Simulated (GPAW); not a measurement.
## Screening of a field by 1T-CdCl2 monolayer

Aim: the dipole that a field along the normal induces in 1T-CdCl2 monolayer.

Program: GPAW 26.7.0. Level of theory: GPAW, PAW setups; layer in a repeated cell with vacuum, relaxation of atoms and in-plane cell, in the first sound run; inputs show where later runs differ. Results are calculated unless marked as measured.

This is a report of a sequence of runs, with most program output left out.

**1. The structure**

The cell holds 3 atoms: 2 Cl and 1 Cd. Cell: a = 3.910 Å, b = 3.910 Å, c = 15.789 Å, α = 90.0°, β = 90.0°, γ = 120.0°. Vacuum lies along c.

**2. Relaxing the atoms**

The atoms are relaxed first, since the surface dipole, and with it the work function, follows the positions of the outer layers.

run.py

```python
import json
import numpy as np
from ase import Atoms
from ase.filters import FrechetCellFilter
from ase.optimize import BFGS
from gpaw import GPAW, PW

slab = Atoms(
    ['Cl', 'Cd', 'Cl'],
    positions=[
        [1.95500, 1.12872, 7.00000],
        [0.00000, 0.00000, 7.89443],
        [-0.00000, 2.25744, 8.78885]],
    cell=[[3.91, 0.0, 0.0], [-1.955, 3.38616, 0.0], [0.0, 0.0, 15.7889]],
    pbc=[True, True, True])

slab.calc = GPAW(mode=PW(600), xc='PBE', kpts={'size': (9, 9, 1), 'gamma': True},
                 occupations={'name': 'fermi-dirac', 'width': 0.05}, nbands='160%',
                 convergence={'density': 1e-05}, maxiter=200,
                 symmetry={'tolerance': 1e-3}, txt='slab.txt')
result = {}
# The in-plane cell is free; stress needs a cell that repeats along all three vectors
path = []
opt = BFGS(FrechetCellFilter(slab, mask=[1, 1, 0, 0, 0, 1]), maxstep=0.2)
opt.attach(lambda: path.append((slab.get_potential_energy(), slab.positions.tolist(), slab.get_forces().tolist())))
result['relaxed'] = bool(opt.run(fmax=0.02, steps=45))
result['path'] = path
result['cell'] = slab.cell.tolist()
print('in-plane lattice', slab.cell.cellpar().round(4)[[0, 1, 5]])
energy = slab.get_potential_energy()
fermi = slab.calc.get_fermi_level()
v = slab.calc.get_electrostatic_potential().mean((0, 1)) - fermi
n = slab.calc.get_pseudo_density().mean((0, 1))
L = slab.cell[2, 2]
z = np.arange(len(v)) * L / len(v)
low, high = slab.positions[:, 2].min(), slab.positions[:, 2].max()
below, above = np.interp([low - 4.8, high + 4.8], z, v)
slopes = [np.interp(x, z, np.gradient(v, z)) for x in (low - 4.8, high + 4.8)]
eps = np.array([[slab.calc.get_eigenvalues(k, s) for k in range(len(slab.calc.get_ibz_k_points()))]
                for s in range(slab.calc.get_number_of_spins())]) - fermi
top, bottom = eps[eps < 0].max(), eps[eps > 0].min()
dipole = slab.get_dipole_moment()[2]
print(f'energy {energy:.4f} eV, Fermi level {fermi:.4f} eV, dipole {dipole:.5f} e A')
print(f'potential 4.8 A off the faces, from the Fermi level: lower {below:.4f} eV, upper {above:.4f} eV')
print(f'slope of the potential there: lower {slopes[0]:.5f}, upper {slopes[1]:.5f} eV/A')
print(f'nearest levels on the mesh: {top:.4f} and {bottom:.4f} eV')
print('magnetic moment', round(slab.get_magnetic_moment(), 3))
result.update(energy=energy, fermi=fermi, dipole=dipole, below=below, above=above, slopes=slopes, edges=[top, bottom],
              z=z.tolist(), v=v.tolist(), n=n.tolist(), positions=slab.positions.tolist(),
              forces=slab.get_forces(apply_constraint=False).tolist(), moments=slab.get_magnetic_moments().tolist())
json.dump(result, open('result.json', 'w'))
```

On the command line:

```
$ OMP_NUM_THREADS=1 OPENBLAS_NUM_THREADS=1 python run.py
```

The job ended after 2.2 min (1 thread of AMD EPYC 9B45 (Zen 5), shared host; peak memory 0.34 GiB).

This step gave:

```yaml
dipole_along_the_normal: -5.27e-4 e·Å
levels_nearest_the_fermi_level_on_the_mesh: -1.183, 2.719 eV from the Fermi level
```

The electrostatic potential energy of an electron (without an applied field's), less the Fermi level, planar mean by z:

```csv
z (Å),"electrostatic potential energy of an electron (without an applied field's), less the Fermi level, planar mean (eV)"
0.0,6.84
0.5,6.84
1.0,6.84
1.5,6.84
2.0,6.84
2.5,6.84
3.0,6.84
3.5,6.84
4.0,6.83
4.5,6.79
5.0,6.57
5.5,5.39
6.0,-0.513
6.5,-10.1
7.0,-2.29
7.5,-5.74
8.0,-9.93
8.5,-2.74
9.0,-5.25
9.5,-7.81
10.0,3.08
10.5,6.13
11.0,6.71
11.5,6.82
12.0,6.84
12.5,6.84
13.0,6.84
13.5,6.84
14.0,6.84
14.5,6.84
15.0,6.84
15.5,6.84
```

Table of pseudo valence density, planar mean by z:

```csv
z (Å),"pseudo valence density, planar mean (e/Å³)"
0.00,0
0.53,0
1.05,0
1.58,0
2.11,9.8e-7
2.63,6.4e-6
3.16,3.5e-5
3.68,2.0e-4
4.39,0.00208
4.91,0.0123
5.44,0.0733
5.96,0.297
6.49,0.352
7.02,0.377
7.54,0.574
8.07,0.802
8.60,0.367
9.12,0.393
9.65,0.356
10.18,0.127
10.70,0.0225
11.23,0.00375
11.93,3.6e-4
12.46,6.3e-5
12.98,1.1e-5
13.51,2.1e-6
14.03,0
14.56,0
15.09,0
15.61,0
```

The relaxation lowered the energy of the cell by 1.96 eV (energies extrapolated to zero smearing; the optimiser's log prints free energies). The largest force left on a free atom is 0.0068 eV/Å.

**3. The slab's potential**

The work function is the vacuum plateau of the electrostatic potential less the Fermi level; a dipole layer lets the two faces have plateaus of their own.

This step: GPAW, PAW setups; slab in vacuum (GPAW 26.7.0).

The cell differs from the one that the last finished run ended in (c 15.789 → 16.883 Å).

Changes to run.py since step 2:

```diff
@@ -3,4 +3,2 @@
 from ase import Atoms
-from ase.filters import FrechetCellFilter
-from ase.optimize import BFGS
 from gpaw import GPAW, PW
@@ -10,21 +8,14 @@
     positions=[
-        [1.95500, 1.12872, 7.00000],
-        [0.00000, 0.00000, 7.89443],
-        [-0.00000, 2.25744, 8.78885]],
-    cell=[[3.91, 0.0, 0.0], [-1.955, 3.38616, 0.0], [0.0, 0.0, 15.7889]],
-    pbc=[True, True, True])
+        [1.94569, 1.12334, 7.00000],
+        [-0.00000, -0.00000, 8.44155],
+        [-0.00000, 2.24669, 9.88309]],
+    cell=[[3.89137, 0.0, 0.0], [-1.94569, 3.37003, 0.0], [0.0, 0.0, 16.8831]],
+    pbc=[True, True, False])
 
-slab.calc = GPAW(mode=PW(600), xc='PBE', kpts={'size': (9, 9, 1), 'gamma': True},
+slab.calc = GPAW(mode=PW(400), xc='PBE', kpts={'size': (9, 9, 1), 'gamma': True},
                  occupations={'name': 'fermi-dirac', 'width': 0.05}, nbands='160%',
                  convergence={'density': 1e-05}, maxiter=200,
+                 poissonsolver={'dipolelayer': 'xy'},
                  symmetry={'tolerance': 1e-3}, txt='slab.txt')
 result = {}
-# The in-plane cell is free; stress needs a cell that repeats along all three vectors
-path = []
-opt = BFGS(FrechetCellFilter(slab, mask=[1, 1, 0, 0, 0, 1]), maxstep=0.2)
-opt.attach(lambda: path.append((slab.get_potential_energy(), slab.positions.tolist(), slab.get_forces().tolist())))
-result['relaxed'] = bool(opt.run(fmax=0.02, steps=45))
-result['path'] = path
-result['cell'] = slab.cell.tolist()
-print('in-plane lattice', slab.cell.cellpar().round(4)[[0, 1, 5]])
 energy = slab.get_potential_energy()
```

Run time: 7.8 s. Hardware: 1 thread; peak memory 0.19 GiB.

Numbers from this step:

```
dipole along the normal                    : -1.57e-4 e·Å
levels nearest the Fermi level on the mesh : -2.232, 1.667 eV from the Fermi level
upper work function                        : 5.791 eV
lower work function                        : 5.790 eV
upper ionisation energy                    : 8.023 eV
```

The electrostatic potential energy of an electron (without an applied field's), less the Fermi level, planar mean by z:

```csv
z (Å),"electrostatic potential energy of an electron (without an applied field's), less the Fermi level, planar mean (eV)"
0.0,5.79
0.5,5.79
1.0,5.79
1.5,5.79
2.0,5.79
2.5,5.79
3.0,5.79
3.5,5.79
4.0,5.79
4.5,5.78
5.0,5.75
5.5,5.56
6.0,4.56
6.5,-0.611
7.0,-11.0
7.5,-3.75
8.0,-6.01
8.5,-11.2
9.0,-4.35
9.5,-5.39
10.0,-9.79
10.5,1.35
11.0,4.96
11.5,5.64
12.0,5.76
12.5,5.79
13.0,5.79
13.5,5.79
14.0,5.79
14.5,5.79
15.0,5.79
15.5,5.79
16.0,5.79
16.5,5.79
```

Pseudo valence density, planar mean against z:

z (Å), pseudo valence density, planar mean (e/Å³) and a bar:
```
     0.00      0.000 
     0.63      0.000 
     1.06      0.000 
     1.69      0.000 
     2.32      0.000 
     2.95      0.000 
     3.38      0.000 
     4.01      0.000 
     4.64      0.001 
     5.28      0.007 
     5.70      0.028 #
     6.33      0.204 ########
     6.96      0.346 ##############
     7.39      0.404 ################
     8.02      0.496 ####################
     8.65      0.757 ##############################
     9.29      0.373 ###############
     9.71      0.385 ###############
    10.34      0.311 ############
    10.97      0.057 ##
    11.40      0.014 #
    12.03      0.002 
    12.66      0.000 
    13.30      0.000 
    13.72      0.000 
    14.35      0.000 
    14.98      0.000 
    15.62      0.000 
    16.04      0.000 
    16.67      0.000
```

The layer is gapped, so the Fermi level lies somewhere inside the gap, set by smearing and numerics, and these work functions are no property of the material; the band edges below the vacuum level are. The potential is flat to 2.9e-5 eV/Å where it is read, so the vacuum is wide enough.

**4. In a field**

A uniform field along the normal polarises the slab; the atoms stay fixed, so this is the electronic response alone.

Changes to run.py since step 3:

```diff
@@ -4,2 +4,3 @@
 from gpaw import GPAW, PW
+from gpaw.external import ConstantElectricField
 
@@ -18,2 +19,3 @@
                  poissonsolver={'dipolelayer': 'xy'},
+                 external=ConstantElectricField(-0.2, [0, 0, 1]),
                  symmetry={'tolerance': 1e-3}, txt='slab.txt')
```

Elapsed: 19 s, on 1 thread; peak memory 0.26 GiB.

Numbers from this step:

```yaml
dipole_along_the_normal: -0.05734 e·Å
levels_nearest_the_fermi_level_on_the_mesh: -2.133, 1.758 eV from the Fermi level
potential_below_the_slab_the_applied_field_s_own_ramp_left_out: 5.490 eV from the Fermi level
potential_above_the_slab_the_applied_field_s_own_ramp_left_out: 6.282 eV from the Fermi level
```

The electrostatic potential energy of an electron (without an applied field's), less the Fermi level, planar mean by z:

```csv
z (Å),"electrostatic potential energy of an electron (without an applied field's), less the Fermi level, planar mean (eV)"
0,5.89
1,5.49
2,5.49
3,5.49
4,5.49
5,5.45
6,4.30
7,-11.2
8,-5.99
9,-4.17
10,-9.45
11,5.42
12,6.25
13,6.28
14,6.28
15,6.28
16,6.28
```

Force by atom:

```csv
atom,x (eV/Å),y (eV/Å),z (eV/Å),size
Cl1,0.000,0.000,0.053,0.053
Cd2,0.000,0.000,-0.104,0.104
Cl3,0.000,0.000,0.051,0.051
```

The dipole is now -0.0573 e Å, against -1.6e-4 in the run without a field.

**5. Field on**

Changes to run.py since step 4:

```diff
@@ -19,3 +19,3 @@
                  poissonsolver={'dipolelayer': 'xy'},
-                 external=ConstantElectricField(-0.2, [0, 0, 1]),
+                 external=ConstantElectricField(-0.1, [0, 0, 1]),
                  symmetry={'tolerance': 1e-3}, txt='slab.txt')
```

Elapsed: 20 s, on 1 thread; peak memory 0.26 GiB.

This step gave:

| Property | Result |
| --- | --- |
| dipole along the normal | -0.02866 e·Å |
| levels nearest the Fermi level on the mesh | -2.113, 1.784 eV from the Fermi level |
| potential below the slab, the applied field's own ramp left out | 5.711 eV from the Fermi level |
| potential above the slab, the applied field's own ramp left out | 6.107 eV from the Fermi level |

Table of electrostatic potential energy of an electron (without an applied field's), less the Fermi level, planar mean by z:

```csv
z (Å),"electrostatic potential energy of an electron (without an applied field's), less the Fermi level, planar mean (eV)"
0,5.91
1,5.71
2,5.71
3,5.71
4,5.71
5,5.67
6,4.50
7,-11.0
8,-5.93
9,-4.19
10,-9.55
11,5.26
12,6.08
13,6.11
14,6.11
15,6.11
16,6.11
```

Force by atom:

```csv
atom,x (eV/Å),y (eV/Å),z (eV/Å),size
Cl1,0.0000,0.0000,0.0263,0.0263
Cd2,0.0000,0.0000,-0.0520,0.0520
Cl3,0.0000,0.0000,0.0254,0.0254
```

The dipole is now -0.0287 e Å, against -1.6e-4 in the run without a field.

**6. In a field**

Changes to run.py since step 5:

```diff
@@ -19,3 +19,3 @@
                  poissonsolver={'dipolelayer': 'xy'},
-                 external=ConstantElectricField(-0.1, [0, 0, 1]),
+                 external=ConstantElectricField(-0.05, [0, 0, 1]),
                  symmetry={'tolerance': 1e-3}, txt='slab.txt')
```

Run time: 19 s. Hardware: 1 thread; peak memory 0.26 GiB.

Electrostatic potential energy of an electron (without an applied field's), less the Fermi level, planar mean against z:

```csv
z (Å),"electrostatic potential energy of an electron (without an applied field's), less the Fermi level, planar mean (eV)"
0.0,5.92
0.5,5.82
1.0,5.82
1.5,5.82
2.0,5.82
2.5,5.82
3.0,5.82
3.5,5.82
4.0,5.82
4.5,5.81
5.0,5.78
5.5,5.59
6.0,4.60
6.5,-0.562
7.0,-11.0
7.5,-3.66
8.0,-5.91
8.5,-11.1
9.0,-4.21
9.5,-5.23
10.0,-9.61
10.5,1.56
11.0,5.18
11.5,5.86
12.0,5.98
12.5,6.01
13.0,6.01
13.5,6.01
14.0,6.01
14.5,6.02
15.0,6.02
15.5,6.02
16.0,6.02
16.5,6.01
```

**7. In a field**

Changes to run.py since step 6:

```diff
@@ -19,3 +19,3 @@
                  poissonsolver={'dipolelayer': 'xy'},
-                 external=ConstantElectricField(-0.05, [0, 0, 1]),
+                 external=ConstantElectricField(0.05, [0, 0, 1]),
                  symmetry={'tolerance': 1e-3}, txt='slab.txt')
```

The job ended after 18 s (1 thread; peak memory 0.26 GiB).

Table of electrostatic potential energy of an electron (without an applied field's), less the Fermi level, planar mean by z:

```csv
z (Å),"electrostatic potential energy of an electron (without an applied field's), less the Fermi level, planar mean (eV)"
0.0,5.92
0.5,6.02
1.0,6.01
1.5,6.01
2.0,6.02
2.5,6.01
3.0,6.01
3.5,6.01
4.0,6.01
4.5,6.01
5.0,5.97
5.5,5.78
6.0,4.77
6.5,-0.409
7.0,-10.8
7.5,-3.59
8.0,-5.87
8.5,-11.1
9.0,-4.25
9.5,-5.31
10.0,-9.73
10.5,1.40
11.0,4.99
11.5,5.67
12.0,5.79
12.5,5.81
13.0,5.82
13.5,5.82
14.0,5.82
14.5,5.82
15.0,5.82
15.5,5.82
16.0,5.82
16.5,5.82
```

**8. Field on**

Changes to run.py since step 7:

```diff
@@ -19,3 +19,3 @@
                  poissonsolver={'dipolelayer': 'xy'},
-                 external=ConstantElectricField(0.05, [0, 0, 1]),
+                 external=ConstantElectricField(0.1, [0, 0, 1]),
                  symmetry={'tolerance': 1e-3}, txt='slab.txt')
```

Run time: 20 s. Hardware: 1 thread; peak memory 0.26 GiB.

The dipole is now 0.0287 e Å, against -1.6e-4 in the run without a field.

**9. Field on**

Changes to run.py since step 8:

```diff
@@ -19,3 +19,3 @@
                  poissonsolver={'dipolelayer': 'xy'},
-                 external=ConstantElectricField(0.1, [0, 0, 1]),
+                 external=ConstantElectricField(0.2, [0, 0, 1]),
                  symmetry={'tolerance': 1e-3}, txt='slab.txt')
```

Run time: 19 s. Hardware: 1 thread; peak memory 0.26 GiB.

The dipole is now 0.0573 e Å, against -1.6e-4 in the run without a field.

**10. In a field**

Changes to run.py since step 9:

```diff
@@ -19,3 +19,3 @@
                  poissonsolver={'dipolelayer': 'xy'},
-                 external=ConstantElectricField(0.2, [0, 0, 1]),
+                 external=ConstantElectricField(0.3, [0, 0, 1]),
                  symmetry={'tolerance': 1e-3}, txt='slab.txt')
```

It took 19 s on 1 thread; peak memory 0.26 GiB.

The dipole is now 0.0860 e Å, against -1.6e-4 in the run without a field.

**11. The series**

The members are put on one axis.

This step: induced dipole against applied field (GPAW 26.7.0).

Table of dipole along the normal by field:

```csv
field (V/Å),dipole along the normal (e·Å)
-0.200,-0.0573
-0.100,-0.0287
-0.050,-0.0143
0.000,-1.6e-4
0.050,0.0143
0.100,0.0287
0.200,0.0573
0.300,0.0860
```

**12. A changed run**

One more run, with changed settings.

This step: GPAW, PAW setups; slab in vacuum (GPAW 26.7.0).

Changes to run.py since step 10:

```diff
@@ -4,3 +4,2 @@
 from gpaw import GPAW, PW
-from gpaw.external import ConstantElectricField
 
@@ -15,7 +14,6 @@
 
-slab.calc = GPAW(mode=PW(400), xc='PBE', kpts={'size': (9, 9, 1), 'gamma': True},
+slab.calc = GPAW(mode=PW(400), xc='PBE', kpts={'size': (1, 1, 1), 'gamma': True},
                  occupations={'name': 'fermi-dirac', 'width': 0.05}, nbands='160%',
-                 convergence={'density': 1e-05}, maxiter=200,
+                 convergence={'density': 1e-05}, maxiter=50,
                  poissonsolver={'dipolelayer': 'xy'},
-                 external=ConstantElectricField(0.3, [0, 0, 1]),
                  symmetry={'tolerance': 1e-3}, txt='slab.txt')
```

Elapsed: 2.7 s, on 1 thread; peak memory 0.16 GiB.

The run finished. A setting was moved off its sound value on purpose, so it serves as a test and not as the result.

The fault put into the input: one k-point (kpts = [1, 1]).

The two runs compared:

```csv
quantity,this run,sound run,difference
upper work function (eV),5.8802,5.7915,0.0888
lower work function (eV),5.8792,5.7904,0.0888
upper ionisation energy (eV),7.5692,8.0233,-0.454
```

The two runs differ clearly in the upper ionisation energy: 7.57 eV against 8.02 eV.

**13. Outcome**

```
work function, both faces (Fermi level placed in the gap by the smearing)        : 5.79 eV
ionisation energy from the upper face (highest filled level on the mesh)         : 8.02 eV
electron affinity from the upper face (lowest empty Kohn-Sham level on the mesh) : 4.12 eV
dipole along the normal                                                          : -1.6e-4 e Å, near the numerical noise
induced dipole per field                                                         : 0.287 e Å per V/Å
out-of-plane polarisability per area, α/(ε0 A)                                   : 3.96 Å
```

The field induces 0.287 e Å per V/Å, a polarisable thickness α/(ε0 A) of 3.96 Å beside 2.88 Å between the outermost nuclei. A perfect conductor would give the distance between its two image planes; a dielectric of thickness t gives t(1 - 1/ε). The levels nearest the Fermi level on the mesh lie 3.90 eV apart, so the slab is gapped there: the smearing puts the Fermi level inside the gap, and from either face the ionisation energy is the work function plus 2.2 eV. Both are Kohn-Sham levels on the mesh, and semilocal gaps are too small, so the affinity tends to come out too large and the ionisation energy too small. The induced dipole is linear in the field over this range. The layer's cell and atoms come from the relaxation; spin-orbit coupling and temperature are left out.

[Logs are printed without paths, hosts, clocks, repeated set-up lines and the standing remarks that a program may print on its own settings, such as how far it seeks lower states.]

[Hosts, paths, dates, database ids (printed as entryN), source tags and the programs' standing remarks are cut or masked in the printed files.]
